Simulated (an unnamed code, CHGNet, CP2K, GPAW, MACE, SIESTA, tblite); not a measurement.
# Running random start for liquid PbCl2 at 800 K (105 atoms) with tblite

How near does tblite come to plane waves for random start for liquid PbCl2 at 800 K (105 atoms)?

Method: the method is named at each step, in tblite 0.8.0.

## Step 1: Starting point

The cell holds 105 atoms: 35 Pb and 70 Cl. Its edges and angles: a = 14.874 Å, b = 14.874 Å, c = 14.874 Å, α = 90.0°, β = 90.0°, γ = 90.0°. 105 atoms (35 Pb, 70 Cl) packed at random in a cube at 4.91 g/cm³ and pushed apart as soft spheres, cations and anions kept from their own kind; a start for melting by ab initio MD, not an equilibrated structure. The density is the measured one of the melt at 800 K (4.912 g/cm³). Then every atom was moved at random, 0.03 Å r.m.s. a Cartesian component.

The yardstick, on the same geometry:

* method: Kohn-Sham DFT, PBE, PAW, plane waves (unnamed code); cutoff 420 eV, Γ point, fermi-dirac smearing of 0.05 eV; PAW set soft_2
* r.m.s. force component: 1.322 eV/Å
* longest force: 5.191 eV/Å
* pressure: 7.239 GPa
* SCF cycles: 23
* time: 2.5 min on 4 threads of Arm Neoverse V1, shared host
* CPU time: 9.7 min

## Step 2: GFN1-xTB

Method: GFN1-xTB tight binding, diagonalisation.

The input, run.py:

```python
import numpy as np
from ase.io import read
from tblite.ase import TBLite

atoms = read("structure.xyz")
atoms.calc = TBLite(method="GFN1-xTB", electronic_temperature=580, accuracy=1.0, max_iterations=250, mixer_damping=0.4, verbosity=1)
energy = atoms.get_potential_energy()
forces = atoms.get_forces()
print(f"energy {energy:.6f} eV")
print("forces (eV/A)")
for i, (a, f) in enumerate(zip(atoms, forces)):
    print(f"{i:4d} {a.symbol:2s} {f[0]:10.5f} {f[1]:10.5f} {f[2]:10.5f}")
stress = -atoms.get_stress(voigt=False) * 160.21766
print("stress (GPa, compression positive)")
for row in stress:
    print(" ".join(f"{x:10.4f}" for x in row))
print("charges (e)")
print(np.array2string(atoms.get_charges(), precision=4, suppress_small=True, max_line_width=110, threshold=100000))
```

The input, structure.xyz:

```xyz
105
Lattice="14.87370 0.00000 0.00000 0.00000 14.87370 0.00000 0.00000 0.00000 14.87370" Properties=species:S:1:pos:R:3 pbc="T T T"
Pb 4.76464 12.33253 4.75155
Pb 3.44505 14.87073 1.86442
Pb 11.79306 5.31869 4.37257
Pb 4.75096 8.20627 7.18325
Pb 0.44101 2.34127 9.27836
Pb 6.61300 1.08638 8.51475
Pb 0.27620 9.88729 12.37001
Pb 6.19237 11.55211 12.04636
Pb 3.11857 14.26328 9.51158
Pb 4.39220 5.56440 12.57690
Pb 5.31140 6.61448 3.09194
Pb 12.15077 5.05066 7.84722
Pb 1.21131 14.83042 4.53692
Pb 7.00983 14.85451 4.13132
Pb 13.15757 8.47652 4.81655
Pb 13.52956 1.50804 6.47467
Pb 7.65252 6.63055 6.16753
Pb 5.93386 1.40571 14.67350
Pb 2.92432 2.02193 6.73511
Pb 8.82040 7.88559 13.80785
Pb 9.76577 10.88606 12.37864
Pb 12.07179 10.94050 9.81932
Pb 14.74266 13.21409 9.62358
Pb 1.83184 6.39495 14.75947
Pb 9.22259 2.89293 5.42979
Pb 8.63567 4.10841 9.38709
Pb 11.54363 0.51047 11.63079
Pb 10.87163 14.79413 4.33256
Pb 13.83180 11.23589 6.79624
Pb 0.34358 11.80704 1.30100
Pb 0.49604 2.10299 1.22024
Pb 10.18402 7.26669 9.61049
Pb 7.24989 9.51679 2.35897
Pb 12.42251 6.61508 14.56790
Pb 7.68717 10.40787 8.91530
Cl 11.09965 14.46943 13.87910
Cl 4.19483 11.37526 13.42441
Cl 5.73842 11.18859 1.60457
Cl 6.78865 10.09701 4.67242
Cl 7.57324 2.87866 3.66443
Cl 9.54401 11.59033 14.79517
Cl 6.58697 14.46914 12.54076
Cl 0.51448 7.62515 1.99084
Cl 1.36377 3.25868 11.31442
Cl 3.47792 14.36264 5.28522
Cl 8.29833 8.56918 10.32904
Cl 8.26189 12.00813 10.78685
Cl 4.07986 2.25932 3.33305
Cl 12.14586 6.65137 2.35823
Cl 2.03175 8.88302 4.76018
Cl 0.97601 12.38012 13.91598
Cl 8.27811 6.36446 3.75591
Cl 8.14766 13.29277 2.65496
Cl 7.64419 2.24102 10.47287
Cl 1.49332 0.53307 8.04548
Cl 11.25047 2.54087 10.34734
[... 45 atom lines left out ...]
Cl 12.30471 8.41242 9.98799
Cl 4.11169 10.86821 6.65092
Cl 12.40868 11.77729 12.10407
Cl 4.98671 8.17221 9.68248
```

Started as:

```
$ OMP_NUM_THREADS=1 python run.py > output.txt
```

The log of the run:

```text
------------------------------------------------------------
  cycle        total energy    energy error   density error
------------------------------------------------------------
      1     -351.9356086247  -3.5154796E+02   6.3258910E-01
      2     -356.5423710062  -4.6067624E+00   2.6767143E-01
      3     -344.8777596746   1.1664611E+01   4.5369448E-01
      4     -357.2002380412  -1.2322478E+01   1.7361639E-01
      5     -357.3288936551  -1.2865561E-01   1.5527210E-01
      6     -357.6096023625  -2.8070871E-01   1.2294556E-01
      7     -356.5931628146   1.0164395E+00   1.9491298E-01
      8     -357.2839595607  -6.9079675E-01   1.4550657E-01
      9     -355.5456125053   1.7383471E+00   2.3589250E-01
     10     -357.8099400710  -2.2643276E+00   7.3593021E-02
     11     -357.9820909953  -1.7215092E-01   3.3164793E-02
     12     -357.9247661723   5.7324823E-02   4.9467182E-02
     13     -357.6525408953   2.7222528E-01   1.2928550E-01
     14     -357.8092902473  -1.5674935E-01   8.2902415E-02
     15     -357.8912883947  -8.1998147E-02   6.0628894E-02
     16     -358.0050032076  -1.1371481E-01   7.7693467E-03
     17     -357.9730564245   3.1946783E-02   3.2974880E-02
     18     -357.9681281753   4.9282492E-03   3.0152221E-02
     19     -358.0005418885  -3.2413713E-02   1.3661303E-02
     20     -358.0053722861  -4.8303976E-03   7.1885170E-03
     21     -358.0040777931   1.2944930E-03   8.8654783E-03
     22     -358.0069029552  -2.8251620E-03   2.3761330E-03
     23     -358.0068690546   3.3900555E-05   2.4554706E-03
     24     -358.0068275688   4.1485759E-05   2.4517500E-03
     25     -358.0069223442  -9.4775369E-05   1.6715374E-03
     26     -358.0069824738  -6.0129556E-05   9.7259601E-04
     27     -358.0069812285   1.2452963E-06   7.8825972E-04
     28     -358.0069902792  -9.0507064E-06   4.5860421E-04
     29     -358.0069924600  -2.1808469E-06   2.3851757E-04
     30     -358.0069929234  -4.6334503E-07   8.9078852E-05
     31     -358.0069929480  -2.4653730E-08   4.7541196E-05
     32     -358.0069929922  -4.4133003E-08   1.2279151E-05
------------------------------------------------------------
energy -9741.866486 eV
forces (eV/A)
   0 Pb    2.57142   -2.85760   -0.58007
   1 Pb    3.93467    1.27809   -0.09641
   2 Pb    0.40814    1.00207    0.94271
   3 Pb    0.21197   -0.18766   -0.59423
   4 Pb   -2.77047    2.36408    1.38617
   5 Pb    0.45934   -2.56345    1.28219
   6 Pb    1.11567    0.61664   -0.12739
   7 Pb   -2.30961    0.86582    0.88446
   8 Pb    0.65881   -0.07586    2.70783
   9 Pb    0.31954   -0.86166   -1.35249
  10 Pb   -0.97531    0.33016   -1.50364
  11 Pb    0.13246   -0.31200    0.06103
  12 Pb   -0.10529    3.71627   -0.64669
  13 Pb   -2.37156    0.64316   -1.43054
  14 Pb    0.61040   -0.98652   -0.05095
  15 Pb    2.32267    0.69110    0.51803
  16 Pb   -2.96269    1.61684   -0.91402
  17 Pb   -1.31620   -0.64923    0.10602
  18 Pb    1.29782    3.17477   -1.33182
  19 Pb   -2.13707   -2.28472    1.36771
  20 Pb    1.08211   -1.63880    1.92446
  21 Pb    0.63744    0.83650   -2.08579
  22 Pb    0.86145   -2.55379    2.03731
  23 Pb   -0.12594    0.77385    0.92149
[...]
97 Cl    0.05986   -0.59597    0.19873
  98 Cl   -0.04204    0.53306   -1.64418
  99 Cl    0.04181    0.55285    0.16139
 100 Cl   -1.04496    1.55061   -1.60633
 101 Cl    1.46197    0.15890    0.15937
 102 Cl   -0.45948    0.45341    0.27096
 103 Cl    0.81607    0.68690    1.97012
 104 Cl    0.61517    0.58445    0.32174
stress (GPa, compression positive)
    3.7605    -0.7879     0.1774
   -0.7879     2.5459    -0.1857
    0.1774    -0.1857     3.3617
charges (e)
[ 0.7553  0.6839  0.6613  0.6745  0.6962  0.7557  0.8235  0.758   0.6424  0.8331  0.7957  0.6124  0.6982
  0.6978  0.7531  0.6992  0.7114  0.725   0.7669  0.7531  0.6868  0.6338  0.6362  0.7574  0.6989  0.6768
  0.7929  0.7185  0.6783  0.7247  0.7417  0.6847  0.7808  0.8074  0.7551 -0.272  -0.5089 -0.4183 -0.4502
 -0.3717 -0.3335 -0.5233 -0.5227 -0.2508 -0.2682 -0.2327 -0.0837 -0.617  -0.1132 -0.9052 -0.2494 -0.3505
 -0.3021  0.0309 -0.2367 -0.3961 -0.2678 -0.2835 -0.2302 -0.8211 -0.0422 -0.4758 -0.2939 -0.361  -0.0944
 -0.3384 -0.1188 -0.4877 -0.665  -0.3904 -0.3522 -0.1827 -0.4679 -0.8317 -0.4934 -0.2792 -0.4149 -0.5329
 -0.29   -0.1512 -0.2867 -0.4193 -0.2031 -0.3645 -0.3416 -0.2403 -0.4907 -0.4009 -0.3993 -0.126  -0.2972
 -0.334  -0.6541 -0.5786 -0.4701 -0.3836 -0.2191 -0.3671 -0.2824 -0.6116 -0.3442 -0.2369 -0.2105 -0.3207
 -0.4468]
```

Banners, paths, timers and routine set-up lines are dropped from the logs unmarked, and long logs keep their key lines alone; longer cuts are marked.

Compared with the plane-wave run:

```yaml
r_m_s_force_component: 1.27 eV/Å
r_m_s_difference_of_force_components: 340 meV/Å
longest_difference_of_force_vectors: 1442 meV/Å
force_difference_over_r_m_s_force: 25.73 %
slope_of_forces_against_the_reference_s: 0.9289
correlation_of_force_components: 0.9664
pressure: 3.223 GPa
pressure_difference: -4.016 GPa
```

Length of the force difference by element (eV/Å):

```
element  atoms  mean  most
     Cl     70  0.45   1.1
     Pb     35  0.67   1.4
```

The surroundings of Pb20, picked at random, nearest first, numbered as they follow in the input and with coordinates relative to it.

```
atom      x      y      z  distance (Å)  bonds  Mulliken charge (e)     Fx     Fy  Fz (eV/Å)
Pb20   0.00   0.00   0.00          0.00      3                 0.75  -2.14  -2.28       1.37
Cl57  -1.70   1.66  -0.34          2.40      2                -0.27  -1.11   1.87      -0.31
Cl92   1.73  -1.07  -1.36          2.45      3                -0.33   2.67  -0.94      -2.06
Cl91   0.54   0.58   2.32          2.45      2                -0.30   2.57   0.05       0.57
Cl62  -2.36  -1.28   1.72          3.18      1                -0.48   0.43   0.11      -0.22
Pb21   0.95   3.00  -1.43          3.46      3                 0.69   1.08  -1.64       1.92
Cl46  -0.52   0.68  -3.48          3.58      2                -0.23  -0.54  -0.50       2.10
Pb34   3.60  -1.27   0.76          3.89      4                 0.81   0.10  -1.77      -1.41
Cl41   0.72   3.70   0.99          3.90      1                -0.33  -0.13   0.24      -0.38
Cl89  -1.94  -2.29  -2.51          3.91      2                -0.40   0.33  -0.17      -0.50
Cl95   3.77   1.19   0.36          3.97      1                -0.47   0.42   0.88      -0.54
Cl94   0.26  -4.05  -0.46          4.08      0                -0.58   0.01   0.16      -0.22
Pb33  -1.57   1.63   3.42          4.11      3                 0.78  -0.21  -2.23      -0.74
```

Atoms are counted from 1 here, from 0 in the log.

Forces lie 26 % from the reference's.

## Step 3: Summary of results

```yaml
force_difference_from_the_reference: tblite GFN1-xTB, 26 %
```

In words: Tight binding differs by 26 % (tblite GFN1-xTB); it is another model, with fitted parameters of its own, and the xTB methods hold dispersion. Its pressure misses by -4.0 GPa. Periodic xTB results under one method name differ between programs and library versions. The reference's pressure of 7.2 GPa belongs to a cell and atoms that aren't relaxed at this level. The electronic-structure runs sample only Γ, in a cell whose shortest periodic width is 15 Å, which is coarse for a cell with partly filled levels. Spin–orbit coupling is left out, which matters for the levels of the heavy elements.

[Also dropped from logs without a mark: logging warnings of Python, and SIESTA's first energy breakdown and zero terms.]

[Logs are printed without paths, hosts, clocks, repeated set-up lines and the standing remarks that a program may print on its own settings, such as how far it seeks lower states.]

[Hosts, paths, dates, database ids (printed as entryN), source tags and the programs' standing remarks are cut or masked in the printed files.]
